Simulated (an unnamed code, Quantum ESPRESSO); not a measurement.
# AlCd in the L11 ordering: electron–phonon coupling with Quantum ESPRESSO

What λ does ph.x give for AlCd in the L11 ordering, and how does it hang on the broadening? The first relaxation steps of the session are not shown, so no cell shown is the starting entry, unless a step says so.

Calculated with the unnamed code and Quantum ESPRESSO 7.5; DFT PBEsol, scalar-relativistic, plane waves, PAW, in the first sound run; inputs show where later runs differ.

Report form: the programs' logs are mostly left out.

The structure was built from a prototype and need not be the compound's stable phase.

**1. The cell after earlier relaxation steps**

It takes space group R-3m (No. 166, trigonal). Conventional cell: a = 2.915 Å, b = 2.915 Å, c = 15.502 Å, α = 90.00°, β = 90.00°, γ = 120.00°. Nearest to Al lie 6 Al at 2.92 Å and 6 Cd at 3.08 Å. Cd has 6 Cd at 2.92 Å and 6 Al at 3.08 Å nearest. Farther neighbours are not listed.

**2. Tight relaxation**

Phonons are second derivatives about the minimum, so the remaining forces must be small: the thresholds are tightened. Earlier relaxation steps are not shown.

Input file input.yaml:

```yaml
crystal:
  lattice:
    - [4.3576241442, 2.2962500874, 2.2962500874]
    - [2.2962500874, 4.3576241442, 2.2962500874]
    - [2.2962500874, 2.2962500874, 4.3576241442]
  atoms:
    - { symbol: Al, position: [0.0, 0.0, 0.0] }
    - { symbol: Cd, position: [0.5, 0.5, 0.5] }
kpoints:
  mp_grid: { grid: [12, 12, 12] }
hamiltonian:
  xc: pbesol
scf:
  occupations: { method: methfessel_paxton, width: 0.2 }
output:
  forces: true
  stress: true
  eigenvalues: true
relax:
  adjacent_minimum: "off"
  f_tol: 0.001
  max_steps: 60
  cell: { stress_tol: 0.01 }
```

On the command line:

```console
dft run input.yaml --threads 4 --pin off --max-ram 8192MiB --backend cpu --events-out ev --progress --plain --runs-dir out
```

Elapsed: 5.9 s, on 4 threads of Arm Neoverse V1, shared host; peak memory 0.41 GiB; 22 s of CPU time.

Little changed from the start: no atom moved by 0.005 Å and no cell edge by 0.1 %.

Numbers from this step:

- pressure: -0.001883 GPa
- volume per atom: 19.02 Å³
- metallic on mesh: yes
- gap on the k-mesh: 0 eV

The largest force is now zero by symmetry and the largest stress component 0.0019 GPa.

**3. Ground state with pw.x**

ph.x needs a tightly converged ground state on the same k mesh; the cell is that of the step before.

This step: DFT PBEsol, scalar-relativistic, plane waves, GBRV ultrasoft pseudopotentials (Quantum ESPRESSO 7.5).

Input file pw.in:

```
 &control
    calculation='scf',
    prefix='x',
    outdir='./tmp',
    pseudo_dir='./pseudo',
    tprnfor=.true.,
    tstress=.true.,
 /
 &system
    ibrav=0,
    nat=2,
    ntyp=2,
    ecutwfc=45.0,
    ecutrho=360.0,
    occupations='smearing',
    smearing='fd',
    degauss=0.00734986,
    nbnd=17,
 /
 &electrons
    conv_thr=1.0d-11,
    mixing_beta=0.5,
 /
ATOMIC_SPECIES
 Al     26.9815  Al.upf
 Cd    112.4140  Cd.upf
CELL_PARAMETERS angstrom
     4.357405358    2.295483071    2.295483071
     2.295483071    4.357405358    2.295483071
     2.295483071    2.295483071    4.357405358
ATOMIC_POSITIONS crystal
 Al     0.000000000   0.000000000   0.000000000
 Cd     0.500000000   0.500000000   0.500000000
K_POINTS automatic
 8 8 8 0 0 0
```

On the command line:

```console
OMP_NUM_THREADS=1 mpirun -n 4 pw.x -nk 4 -in pw.in > pw.x.log
```

This step gave:

| Item | Value |
| --- | --- |
| pressure | 0.309 GPa |

With these potentials, mesh and smearing the cell is at 0.31 GPa.

**4. Second program, linear response: Fermi–Dirac smearing of 0.1 eV**

ph.x gives each mode's frequency and linewidth; λ of a mode follows from Gaussian double-delta sums over the k mesh, here at four widths.

Input file ph.in:

```
phonons and couplings
 &inputph
    prefix='x',
    outdir='./tmp',
    tr2_ph=1.0d-15,
    fildyn='x.dyn',
    fildvscf='dvscf',
    ldisp=.true.,
    nq1=2,
    nq2=2,
    nq3=2,
    electron_phonon='simple',
    el_ph_ngauss=0,
    el_ph_sigma=0.00734986,
    el_ph_nsigma=4,
    alpha_mix(1)=0.5,
    amass(1)=26.9815,
    amass(2)=112.414,
 /
```

On the command line:

```console
OMP_NUM_THREADS=1 mpirun -n 4 ph.x -nk 4 -in ph.in > ph.x.log
```

Numbers from this step:

```
highest frequency, solved or plainly interpolated : 264.5 cm⁻¹
omega log against width                           : 14.22, 10.69, 8.117, 7.761 meV, at widths 0.1 to 0.4 eV
```

As ph.x prints them, no sum rule imposed; at the zone centre the sum is no linewidth. Double-delta sums:

```tsv
q1	q2	q3	star	mode	omega (meV)	lambda_q, sigma 0.1 eV	lambda_q, sigma 0.2 eV	lambda_q, sigma 0.3 eV	lambda_q, sigma 0.4 eV	half width at sigma 0.2 (meV)
0	0	0	1	1	-1.262	0	0	0	0	0
0	0	0	1	2	-1.262	0	0	0	0	0
0	0	0	1	3	0.6859	0	0	0	0	4.14e-5
0	0	0	1	4	7.891	9.00e-4	0.0172	0.0198	0.0188	9.10e-4
0	0	0	1	5	7.891	9.00e-4	0.0172	0.0198	0.0188	9.10e-4
0	0	0	1	6	25.91	0	0.0013	0.0033	0.005	7.44e-4
0	0	-0.5	3	1	7.938	0.0269	0.0348	0.0489	0.0581	0.001861
0	0	-0.5	3	2	10.52	0.0649	0.0602	0.035	0.0249	0.005707
0	0	-0.5	3	3	17.09	0.0473	0.0564	0.071	0.0887	0.0141
0	0	-0.5	3	4	17.09	0.0071	0.0397	0.1128	0.1456	0.009926
0	0	-0.5	3	5	20.68	0.0098	0.033	0.0307	0.0276	0.01212
0	0	-0.5	3	6	32.58	0.0052	0.0254	0.0654	0.0847	0.02308
0	-0.5	-0.5	3	1	3.25	1.00e-4	0.1304	0.474	0.6471	0.001199
0	-0.5	-0.5	3	2	10.17	0.0352	0.0147	0.0119	0.0159	0.001323
0	-0.5	-0.5	3	3	16.02	5.00e-4	0.0137	0.031	0.0445	0.003019
0	-0.5	-0.5	3	4	17.66	0.1678	0.06	0.0396	0.0478	0.01605
0	-0.5	-0.5	3	5	22.43	0.0015	0.0331	0.0527	0.0587	0.01427
0	-0.5	-0.5	3	6	32.8	0.003	0.0481	0.0515	0.0563	0.04438
-0.5	-0.5	-0.5	1	1	4.786	0.0076	0.0377	0.0465	0.053	7.44e-4
-0.5	-0.5	-0.5	1	2	4.786	0.0076	0.0377	0.0465	0.053	7.44e-4
-0.5	-0.5	-0.5	1	3	7.023	3.00e-4	0.073	0.1422	0.1605	0.003102
-0.5	-0.5	-0.5	1	4	7.023	3.00e-4	0.073	0.1422	0.1605	0.003102
-0.5	-0.5	-0.5	1	5	10.3	0.0427	0.1782	0.1926	0.2106	0.01621
-0.5	-0.5	-0.5	1	6	22.97	0	0.0036	0.0128	0.027	0.001613
```

Mean over the q mesh without its centre; few wavevectors enter, so none of the widths can be taken as converged. Coupling constant λ, lambda against Gaussian width:

```tsv
Gaussian width (eV)	coupling constant λ, lambda
0.100	0.167
0.200	0.293
0.300	0.522
0.400	0.652
```

λ runs from 0.167 at 0.1 eV to 0.652 at 0.4 eV.

**5. Second program, ground state**

Edit pw.in of step 3 so:

```diff
@@ -12,4 +12,4 @@
     ntyp=2,
-    ecutwfc=45.0,
-    ecutrho=360.0,
+    ecutwfc=25.0,
+    ecutrho=200.0,
     occupations='smearing',
```

On the command line:

```console
OMP_NUM_THREADS=1 mpirun -n 4 pw.x -nk 4 -in pw.in > pw.x.log
```

Numbers from this step:

```
pressure : -4.381 GPa
```

With these potentials, mesh and smearing the cell is at -4.4 GPa; at this low cutoff most of that is Pulay stress.

**6. Second program, linear response: Fermi–Dirac smearing of 0.1 eV (run 2)**

ph.in is that of step 4.

On the command line:

```console
OMP_NUM_THREADS=1 mpirun -n 4 ph.x -nk 4 -in ph.in > ph.x.log
```

This step gave:

- omega log against width: 14.29, 10.79, 8.22, 7.859 meV, at widths 0.1 to 0.4 eV

As ph.x prints them, no sum rule imposed; at the zone centre the sum is no linewidth. Double-delta sums:

```tsv
q1	q2	q3	star	mode	omega (meV)	lambda_q, sigma 0.1 eV	lambda_q, sigma 0.2 eV	lambda_q, sigma 0.3 eV	lambda_q, sigma 0.4 eV	half width at sigma 0.2 (meV)
0	0	0	1	1	-0.5283	0	0	0	0	4.14e-5
0	0	0	1	2	0.2121	0	0	0	0	0
0	0	0	1	3	0.2121	0	0	0	0	0
0	0	0	1	4	7.814	9.00e-4	0.0176	0.0202	0.0191	9.10e-4
0	0	0	1	5	7.814	9.00e-4	0.0176	0.0202	0.0191	9.10e-4
0	0	0	1	6	25.95	0	0.0013	0.0033	0.005	7.44e-4
0	0	-0.5	3	1	7.975	0.0272	0.0346	0.0483	0.0575	0.001902
0	0	-0.5	3	2	10.63	0.0647	0.0591	0.0342	0.0243	0.005749
0	0	-0.5	3	3	17.08	0.0483	0.0566	0.0711	0.0888	0.01419
0	0	-0.5	3	4	17.1	0.0072	0.0395	0.1126	0.1455	0.009926
0	0	-0.5	3	5	20.87	0.0099	0.0326	0.0302	0.0271	0.01216
0	0	-0.5	3	6	32.57	0.0053	0.0253	0.0655	0.0848	0.02308
0	-0.5	-0.5	3	1	3.278	1.00e-4	0.1268	0.4625	0.6325	0.001158
0	-0.5	-0.5	3	2	10.28	0.034	0.0143	0.0116	0.0156	0.001282
0	-0.5	-0.5	3	3	16.07	6.00e-4	0.0142	0.0321	0.0457	0.003143
0	-0.5	-0.5	3	4	17.65	0.1688	0.0603	0.0397	0.0478	0.01613
0	-0.5	-0.5	3	5	22.56	0.0015	0.0324	0.0514	0.0573	0.01414
0	-0.5	-0.5	3	6	32.79	0.003	0.048	0.0514	0.0562	0.04425
-0.5	-0.5	-0.5	1	1	4.801	0.0078	0.0376	0.0461	0.0526	7.44e-4
-0.5	-0.5	-0.5	1	2	4.801	0.0078	0.0376	0.0461	0.0526	7.44e-4
-0.5	-0.5	-0.5	1	3	7.027	3.00e-4	0.073	0.1422	0.1604	0.003102
-0.5	-0.5	-0.5	1	4	7.027	3.00e-4	0.073	0.1422	0.1604	0.003102
-0.5	-0.5	-0.5	1	5	10.33	0.0437	0.1779	0.1915	0.2092	0.01629
-0.5	-0.5	-0.5	1	6	22.98	0	0.0036	0.0128	0.027	0.001613
```

Mean over the q mesh without its centre; few wavevectors enter, so none of the widths can be taken as converged. The coupling constant λ, lambda by Gaussian width:

```tsv
Gaussian width (eV)	coupling constant λ, lambda
0.100	0.167
0.200	0.290
0.300	0.516
0.400	0.644
```

λ runs from 0.167 at 0.1 eV to 0.644 at 0.4 eV.

**7. Coupling and resistivity: Fermi–Dirac smearing of 0.1 eV**

The cheapest meshes give a first estimate and the cost of a run.

This step: DFT PBEsol, scalar-relativistic, plane waves, PAW (unnamed code).

Input file input.yaml:

```yaml
crystal:
  lattice:
    - [4.3574053583, 2.2954830713, 2.2954830713]
    - [2.2954830713, 4.3574053583, 2.2954830713]
    - [2.2954830713, 2.2954830713, 4.3574053583]
  atoms:
    - { symbol: Al, position: [0.0, 0.0, 0.0] }
    - { symbol: Cd, position: [0.5, 0.5, 0.5] }
kpoints:
  mp_grid: { grid: [6, 6, 6] }
hamiltonian:
  xc: pbesol
scf:
  occupations: { method: fermi_dirac, width: 0.1 }
output:
  eigenvalues: true
phonons:
  method: dfpt
  qmesh: [2, 2, 2]
  temperatures: { t_max: 1000, t_step: 50 }
  qpath:
    path:
      - [[0.0, 0.0, 0.0], [0.5, 0.5, 0.5], [0.81563488, 0.18436512, 0.5]]
      - [[0.5, -0.18436512, 0.18436512], [0.5, 0.0, 0.0], [0.0, 0.0, 0.0], [0.34218256, -0.34218256, 0.0]]
      - [[0.65781744, 0.0, 0.34218256], [0.5, 0.0, 0.5], [0.0, 0.0, 0.0]]
    npoints: 10
  electrical_resistivity:
    mesh: [12, 12, 12]
    temperatures: [20.0, 50.0, 77.0, 100.0, 150.0, 200.0, 300.0, 400.0, 600.0, 800.0]
  electron_occupations: "off"
```

On the command line:

```console
dft run input.yaml --threads 4 --pin off --max-ram 8192MiB --backend cpu --events-out ev --progress --plain --runs-dir out
```

It took 40 s on 4 threads; peak memory 0.65 GiB.

The run ended with an error.

The program's message: “electrical resistivity: the mode of lowest frequency at the wavevector [0.0000, -0.5000, -0.5000] is imaginary, -9.25 cm⁻¹ (written negative): the force constants describe an unstable lattice; relax t …”

The run stops because a mode is imaginary on the scattering mesh, where no scattering rate is defined; denser k meshes, other smearings and, between solved wavevectors, finer q meshes show whether the instability is real.

**8. What came out**

```yaml
lowest_mode_solved_in_a_later_run_q_2x2x2_k_6x6x6_scattering_12x12x12: 9.25i cm⁻¹
phonon_run_of_the_rows_without_a_label_of_their_own: PBEsol, q 2×2×2, k 8×8×8
coupling_lambda_by_gaussian_sums_at_0p2_ev_quantum_espresso_gbrv_cutoff_612_ev_q_2x2x2_k_8x8x8: 0.293
coupling_lambda_by_gaussian_sums_at_0p2_ev_quantum_espresso_gbrv_cutoff_340_ev_q_2x2x2_k_8x8x8: 0.290
```

In words: Under gradient-corrected functionals ph.x can misplace modes where the density is low; no frozen-phonon run checks these frequencies. In the last run that gave them, λ from the Gaussian sums still varies by a factor of 3.9 between widths of 0.1 and 0.4 eV; these sums hold few wavevectors and leave out the zone centre. The structure was built by hand as an ordered model, and its stability against other phases was not tested.

[Logs are printed without paths, hosts, clocks, repeated set-up lines and the standing remarks that a program may print on its own settings, such as how far it seeks lower states.]

[Hosts, paths, dates, database ids (printed as entryN), source tags and the programs' standing remarks are cut or masked in the printed files.]
